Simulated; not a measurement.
# Twisted Zr2CO2 MXene bilayer, 38.21° (70 atoms) in motion, part 2 of 3

Wanted: a short trajectory of twisted Zr2CO2 MXene bilayer, 38.21° (70 atoms) with its pair distributions.

Kohn-Sham DFT, RPBE+D4, PAW (set soft_2), plane waves.

The cell: 14 C, 28 Zr and 28 O. Sampling is at Γ alone, for a cell whose shortest periodic width is 8 Å.

So far. Step 2 (Single point at the start): The r.m.s. force component of 0.26 eV/Å sets the starting point.

**3. Dynamics started at 600 K**

Without a thermostat the total energy must stay constant, which tests forces and time step. The time step is 1.0 fs.

File input.yaml:

```yaml
crystal:
  lattice:
    - [8.7574, 0.0, 0.0]
    - [-4.3787, 7.58413, 0.0]
    - [0.0, 0.0, 26.08]
  atoms:
    [... the 70 atom lines of step 2 ...]
kpoints:
  mp_grid: { grid: [1, 1, 1] }
hamiltonian:
  xc: rpbe
  dispersion: d4
scf:
  occupations: { method: gaussian, width: 0.025 }
output:
  forces: true
md:
  timestep: 1.0
  n_steps: 220
  ensemble: nve
  temperature: 600
  initial_velocities: maxwell_boltzmann
  seed: 8834
```

Launch:

```sh
$ dft run input.yaml --threads 4 --pin off --max-ram 8192MiB --backend cpu --events-out ev --progress --plain --runs-dir out
```

Numbers of over 12 decimals in the logs are rounded to 6 here.

Log:

```text
Warning: md: disabling space-group detection — thermal motion breaks the input geometry's symmetry, so no spatial operation reduces the k-mesh or symmetrises the density; time reversal is kept, so that k and −k are solved as one point where they differ and the mesh holds both, and exact exchange and, on two spinor components, a DFT+U term hold to it where the run has them: [...]
[...]
Crystal: 70 atoms, lattice volume = 1732.162 Å³
Basis set: ecut = 420 eV, 33921 PW (Γ), exchange–correlation on 120×120×360 points (8 copies of the dense FFT grid, shifted against one another)
Bands: 350, of which v1, the nominal top of the filled ones, is band 280 counted from 1 (279 counted from 0)
Symmetry: 1 space group operations
k-points: 1
[...]
SCF iter   1: F=—  HF=-136917.506862 eV  |F-HF|=—  |Δ(HF+E_count)|=         —  Δρ=4.77e-3  dr2=5.60e-1  ethr=1.77e-3  ⟨swp⟩=7.0  Hψ=1446  notcnv=0  defer=33
[...]
SCF iter  11: F=-136917.420024 eV  HF=-136917.420024 eV  |F-HF|=2.28e-8  |Δ(HF+E_count)|=   2.85e-8  Δρ=1.32e-6  dr2=3.69e-8  ethr=1.25e-11  ⟨swp⟩=4.0  Hψ=1081  notcnv=0
SCF 1 converged in 11 iterations: F = -136917.420024 eV  dr2 = 3.69e-8
[...]
md step     0: t =     0.00 fs  T =   600.0 K  F+E_penalty+E_count = -136917.42002419 eV  E_kin = 5.351364 eV  conserved = -136912.06866024 eV  (11 SCF iters)
[... from here on, the SCF cycles and remarks between the steps are left out ...]
md step     1: t =     1.00 fs  T =   594.7 K  F+E_penalty+E_count = -136917.37257649 eV  E_kin = 5.303933 eV  conserved = -136912.06864311 eV  (9 SCF iters, 3 dispersion substeps)
md step     2: t =     2.00 fs  T =   583.0 K  F+E_penalty+E_count = -136917.26811250 eV  E_kin = 5.199618 eV  conserved = -136912.06849498 eV  (9 SCF iters, 3 dispersion substeps)
md step     3: t =     3.00 fs  T =   565.2 K  F+E_penalty+E_count = -136917.10939632 eV  E_kin = 5.041182 eV  conserved = -136912.06821465 eV  (9 SCF iters, 3 dispersion substeps)
md step     4: t =     4.00 fs  T =   541.9 K  F+E_penalty+E_count = -136916.90123853 eV  E_kin = 4.833426 eV  conserved = -136912.06781297 eV  (9 SCF iters, 3 dispersion substeps)
md step     5: t =     5.00 fs  T =   513.9 K  F+E_penalty+E_count = -136916.65035331 eV  E_kin = 4.583046 eV  conserved = -136912.06730780 eV  (4 SCF iters, 3 dispersion substeps)
md step     6: t =     6.00 fs  T =   481.9 K  F+E_penalty+E_count = -136916.36513499 eV  E_kin = 4.298415 eV  conserved = -136912.06671972 eV  (3 SCF iters, 3 dispersion substeps)
md step     7: t =     7.00 fs  T =   447.3 K  F+E_penalty+E_count = -136916.05535853 eV  E_kin = 3.989288 eV  conserved = -136912.06607007 eV  (3 SCF iters, 3 dispersion substeps)
md step     8: t =     8.00 fs  T =   411.1 K  F+E_penalty+E_count = -136915.73181064 eV  E_kin = 3.666432 eV  conserved = -136912.06537862 eV  (3 SCF iters, 3 dispersion substeps)
md step     9: t =     9.00 fs  T =   374.6 K  F+E_penalty+E_count = -136915.40585993 eV  E_kin = 3.341188 eV  conserved = -136912.06467173 eV  (3 SCF iters, 3 dispersion substeps)
md step    10: t =    10.00 fs  T =   339.2 K  F+E_penalty+E_count = -136915.08897878 eV  E_kin = 3.024993 eV  conserved = -136912.06398584 eV  (9 SCF iters, 3 dispersion substeps)
md step    11: t =    11.00 fs  T =   306.0 K  F+E_penalty+E_count = -136914.79223096 eV  E_kin = 2.728873 eV  conserved = -136912.06335757 eV  (4 SCF iters, 3 dispersion substeps)
md step    12: t =    12.00 fs  T =   276.1 K  F+E_penalty+E_count = -136914.52574541 eV  E_kin = 2.462924 eV  conserved = -136912.06282105 eV  (3 SCF iters, 3 dispersion substeps)
md step    13: t =    13.00 fs  T =   250.7 K  F+E_penalty+E_count = -136914.29820559 eV  E_kin = 2.235800 eV  conserved = -136912.06240593 eV  (2 SCF iters, 3 dispersion substeps)
md step    14: t =    14.00 fs  T =   230.3 K  F+E_penalty+E_count = -136914.11638710 eV  E_kin = 2.054257 eV  conserved = -136912.06212994 eV  (4 SCF iters, 3 dispersion substeps)
md step    15: t =    15.00 fs  T =   215.6 K  F+E_penalty+E_count = -136913.98478267 eV  E_kin = 1.922776 eV  conserved = -136912.06200706 eV  (3 SCF iters, 3 dispersion substeps)
md step    16: t =    16.00 fs  T =   206.7 K  F+E_penalty+E_count = -136913.90535824 eV  E_kin = 1.843310 eV  conserved = -136912.06204872 eV  (3 SCF iters, 3 dispersion substeps)
md step    17: t =    17.00 fs  T =   203.5 K  F+E_penalty+E_count = -136913.87746655 eV  E_kin = 1.815216 eV  conserved = -136912.06225027 eV  (2 SCF iters, 3 dispersion substeps)
md step    18: t =    18.00 fs  T =   205.8 K  F+E_penalty+E_count = -136913.89793825 eV  E_kin = 1.835344 eV  conserved = -136912.06259380 eV  (4 SCF iters, 3 dispersion substeps)
md step    19: t =    19.00 fs  T =   212.8 K  F+E_penalty+E_count = -136913.96134795 eV  E_kin = 1.898297 eV  conserved = -136912.06305138 eV  (3 SCF iters, 3 dispersion substeps)
md step    20: t =    20.00 fs  T =   223.9 K  F+E_penalty+E_count = -136914.06044274 eV  E_kin = 1.996854 eV  conserved = -136912.06358833 eV  (8 SCF iters, 3 dispersion substeps)
md step    21: t =    21.00 fs  T =   238.0 K  F+E_penalty+E_count = -136914.18668462 eV  E_kin = 2.122518 eV  conserved = -136912.06416678 eV  (4 SCF iters, 3 dispersion substeps)
md step    22: t =    22.00 fs  T =   254.1 K  F+E_penalty+E_count = -136914.33085728 eV  E_kin = 2.266111 eV  conserved = -136912.06474645 eV  (4 SCF iters, 3 dispersion substeps)
md step    23: t =    23.00 fs  T =   271.2 K  F+E_penalty+E_count = -136914.48368367 eV  E_kin = 2.418393 eV  conserved = -136912.06529099 eV  (3 SCF iters, 3 dispersion substeps)
md step    24: t =    24.00 fs  T =   288.2 K  F+E_penalty+E_count = -136914.63639833 eV  E_kin = 2.570628 eV  conserved = -136912.06577062 eV  (3 SCF iters, 3 dispersion substeps)
[...]
md step   213: t =   213.00 fs  T =   294.4 K  F+E_penalty+E_count = -136914.69056656 eV  E_kin = 2.625900 eV  conserved = -136912.06466621 eV  (4 SCF iters, 5 dispersion substeps)
md step   214: t =   214.00 fs  T =   300.6 K  F+E_penalty+E_count = -136914.74588704 eV  E_kin = 2.681115 eV  conserved = -136912.06477183 eV  (2 SCF iters, 5 dispersion substeps)
md step   215: t =   215.00 fs  T =   307.1 K  F+E_penalty+E_count = -136914.80369660 eV  E_kin = 2.738814 eV  conserved = -136912.06488232 eV  (4 SCF iters, 5 dispersion substeps)
md step   216: t =   216.00 fs  T =   313.6 K  F+E_penalty+E_count = -136914.86216693 eV  E_kin = 2.797173 eV  conserved = -136912.06499388 eV  (3 SCF iters, 5 dispersion substeps)
md step   217: t =   217.00 fs  T =   320.0 K  F+E_penalty+E_count = -136914.91948620 eV  E_kin = 2.854386 eV  conserved = -136912.06510066 eV  (3 SCF iters, 5 dispersion substeps)
md step   218: t =   218.00 fs  T =   326.1 K  F+E_penalty+E_count = -136914.97394197 eV  E_kin = 2.908748 eV  conserved = -136912.06519428 eV  (2 SCF iters, 5 dispersion substeps)
md step   219: t =   219.00 fs  T =   331.7 K  F+E_penalty+E_count = -136915.02399203 eV  E_kin = 2.958719 eV  conserved = -136912.06527285 eV  (3 SCF iters, 5 dispersion substeps)
md step   220: t =   220.00 fs  T =   336.7 K  F+E_penalty+E_count = -136915.06832143 eV  E_kin = 3.002984 eV  conserved = -136912.06533722 eV  (9 SCF iters, 5 dispersion substeps)
SCF converged after 9 iterations
Free energy (F): -136915.068321 eV
[...]
Internal energy: -136915.068321 eV  (E = F + TS)
E sigma→0 (E₀):  -136915.068321 eV
Fermi energy:    4.787283 eV
[...]
--- Forces (eV/Å), atoms counted from 1 ---
  atom   1  C      0.25787039    -0.26117180     0.35017210
  atom   2  Zr     0.45942870     0.11109723    -0.78987320
  atom   3  Zr     0.19684969     0.98791606     0.57918211
  atom   4  O      0.41352913    -1.09542763     0.43090774
  atom   5  O     -0.70096355     0.36025971     0.51499656
  atom   6  C     -0.70038778    -0.22188505     0.11580336
  atom   7  Zr     0.25445480     0.22561347    -0.35922427
  atom   8  Zr    -0.33331707    -0.81533543     0.73867048
  atom   9  O     -0.39367647     1.02689823     0.11325149
  atom  10  O     -0.13817285     0.39591839     0.24161376
  atom  11  C     -0.31578792    -0.98780956    -0.89462482
  atom  12  Zr     0.39928478     0.23057409    -0.52653784
  atom  13  Zr     0.51514877     1.30909986     0.15680765
  atom  14  O      0.58082583    -0.50133077     0.43334898
[...]
atom  69  O      0.28926301    -0.73753369    -0.59719177
  atom  70  O      0.16106283     0.14114427    -0.44183499
  max |Σ_I F_I| component: 3.15e-4 eV/Å
--- MD trajectory: 220 steps, t = 0.0 → 220.0 fs ---
  final state: T = 336.7 K   F+E_penalty+E_count = -136915.06832143 eV   E_kin = 3.002984 eV
  conserved energy: peak-to-peak 6.653e-3 eV (9.505e-5 eV/atom) over 220.0 fs
```

Wall time 28 min (4 threads of Arm Neoverse V2, shared host); peak memory 2.2 GiB; 1.8 h of CPU time.

The program notes that it switched symmetry off.

The trajectory, sampled:

```tsv
time (fs)	T (K)	potential (meV/atom)	conserved (meV/atom)
0.0	600	0.0	0.00
15.0	216	49.1	0.10
29.0	349	32.0	0.03
44.0	309	37.1	0.05
59.0	231	47.1	0.07
73.0	354	31.4	0.04
88.0	287	39.9	0.07
103.0	359	30.8	0.04
117.0	303	38.0	0.06
132.0	382	27.8	0.04
147.0	323	35.3	0.05
161.0	281	40.7	0.06
176.0	383	27.7	0.04
191.0	326	35.0	0.05
205.0	273	41.8	0.06
220.0	337	33.6	0.05
```

Mean square displacement from the first frame to the last: C 0.030 Å², Zr 0.050 Å², O 0.045 Å².

The mean square displacement by time lag:

```tsv
time lag (fs)	C (Å²)	O (Å²)	Zr (Å²)
1.0	6.2e-5	5.2e-5	9.1e-6
5.0	0.00151	0.00126	2.3e-4
10.0	0.00562	0.00479	8.8e-4
14.0	0.0101	0.00886	0.00170
23.0	0.0204	0.0201	0.00430
28.0	0.0242	0.0262	0.00610
32.0	0.0255	0.0305	0.00768
37.0	0.0252	0.0346	0.00977
41.0	0.0237	0.0366	0.0115
46.0	0.0211	0.0375	0.0137
50.0	0.0192	0.0368	0.0155
60.0	0.0173	0.0316	0.0198
64.0	0.0181	0.0288	0.0214
69.0	0.0200	0.0255	0.0233
73.0	0.0218	0.0235	0.0247
78.0	0.0240	0.0218	0.0263
82.0	0.0254	0.0215	0.0274
87.0	0.0265	0.0221	0.0287
96.0	0.0274	0.0259	0.0306
100.0	0.0279	0.0282	0.0313
105.0	0.0287	0.0313	0.0322
110.0	0.0298	0.0342	0.0329
```

Over the second half of 220 fs the temperature averages 326 K with swings of 37 K r.m.s. The conserved energy stays within 0.095 meV/atom, peak to peak. From first frame to last Zr has the largest mean square displacement, 0.050 Å² at the end; the farthest move is 0.36 Å. The mean temperature of 326 K lies well off the 600 K of the input: without a thermostat, part of the starting kinetic energy flows into potential energy (about half from a start near a minimum). The run spans 0.22 ps, too short for its means to be equilibrium values.

**4. Structure statistics late in the run**

The g(r) is a mean over the second half; what follows it is taken at the last frame.

Bonds before and after, by the cutoffs listed below:

```tsv
pair	bonds before	bonds after	mean before (Å)	mean after (Å)	spread before (Å)	spread after (Å)
O-Zr	84	84	2.128	2.127	0.015	0.061
Zr-C	84	84	2.352	2.388	0.016	0.074
```

Mean of 14 frames; normalised to the volume that the atoms fill. Pair distribution functions g(r), in bins of 0.2 Å:

```tsv
r (Å)	total	O-O	O-Zr	O-C	Zr-Zr	Zr-C	C-C
1.90	0.08	0.00	0.26	0.00	0.00	0.00	0.00
2.10	2.43	0.00	7.47	0.00	0.00	0.23	0.00
2.30	1.98	0.00	1.24	0.00	0.00	9.86	0.00
2.50	0.72	0.00	0.02	0.00	0.00	4.42	0.00
2.70	0.01	0.01	0.00	0.01	0.00	0.02	0.00
2.90	0.65	0.11	0.00	3.94	0.00	0.00	0.00
3.10	1.02	1.01	0.00	4.98	0.18	0.00	0.77
3.30	2.89	5.97	0.00	0.03	8.88	0.00	12.95
3.50	0.58	1.32	0.06	0.00	1.91	0.00	1.10
3.70	0.34	0.24	0.92	0.00	0.02	0.00	0.00
3.90	0.92	0.20	2.26	0.00	0.00	0.99	0.00
4.10	0.88	0.21	0.76	0.00	0.00	3.73	0.00
4.30	0.23	0.19	0.20	0.63	0.00	0.20	0.00
4.50	0.65	0.26	0.24	3.24	0.08	0.00	0.00
4.70	0.37	0.18	0.26	0.18	1.46	0.00	0.00
4.90	0.86	0.66	2.10	0.00	0.52	0.01	0.00
5.10	1.74	1.24	3.81	0.04	0.19	1.72	0.00
5.30	1.04	0.20	0.89	0.36	0.12	4.05	0.00
5.50	0.76	0.38	0.14	3.69	0.25	0.13	0.10
5.70	1.46	1.96	0.17	2.05	3.73	0.00	4.11
5.90	0.53	1.02	0.14	0.39	1.42	0.00	0.74
6.10	0.27	0.86	0.16	0.29	0.16	0.09	0.00
6.30	0.17	0.17	0.12	0.24	0.16	0.27	0.00
6.50	0.48	0.88	0.18	0.31	0.84	0.27	1.41
6.70	0.91	1.55	0.89	0.28	1.26	0.27	2.30
6.90	1.30	1.39	2.52	0.18	0.15	1.41	0.00
7.10	0.82	0.28	0.75	0.85	0.12	2.38	0.00
7.30	0.66	0.14	0.25	2.61	0.61	0.24	0.00
```

Bonds by pair of elements; cutoffs follow the first minimum of g(r), held within bounds set by covalent radii, and pairs that aren't listed don't count as bonded:

```tsv
pair A-B	cutoff (Å)	bonds	mean length (Å)	spread (Å)	shortest (Å)	B about A	A about B
O-Zr	2.82	84	2.13	0.061	2.01	3	3
Zr-C	2.81	84	2.39	0.074	2.19	3	6
```

How many atoms have how many bonded neighbours:

```tsv
element	mean	3	6
C	6	0	14
O	3	28	0
Zr	6	0	28
```

Bond angles (no mean is given where the spread exceeds 20°):

```tsv
angle	count	mean (°)	spread (°)
C-Zr-O	252	-	-
Zr-C-Zr	210	-	-
O-Zr-O	84	102	3
C-Zr-C	84	87.8	2.4
Zr-O-Zr	84	102	2.4
```

First main peaks of g(r), for some of the pairs, lie near 3.31 Å (O-O), 2.12 Å (O-Zr), 3.03 Å (O-C), 3.34 Å (Zr-Zr), 2.38 Å (Zr-C) and 3.31 Å (C-C). Counting bonds as in the table, all C atoms have 6, all O atoms have 3 and all Zr atoms have 6 bonded neighbours.

(Part 2 of 3 ends here.)

[Logs are printed without paths, hosts, clocks, repeated set-up lines and the standing remarks that a program may print on its own settings, such as how far it seeks lower states.]

[Hosts, paths, dates, database ids (printed as entryN), source tags and the programs' standing remarks are cut or masked in the printed files.]
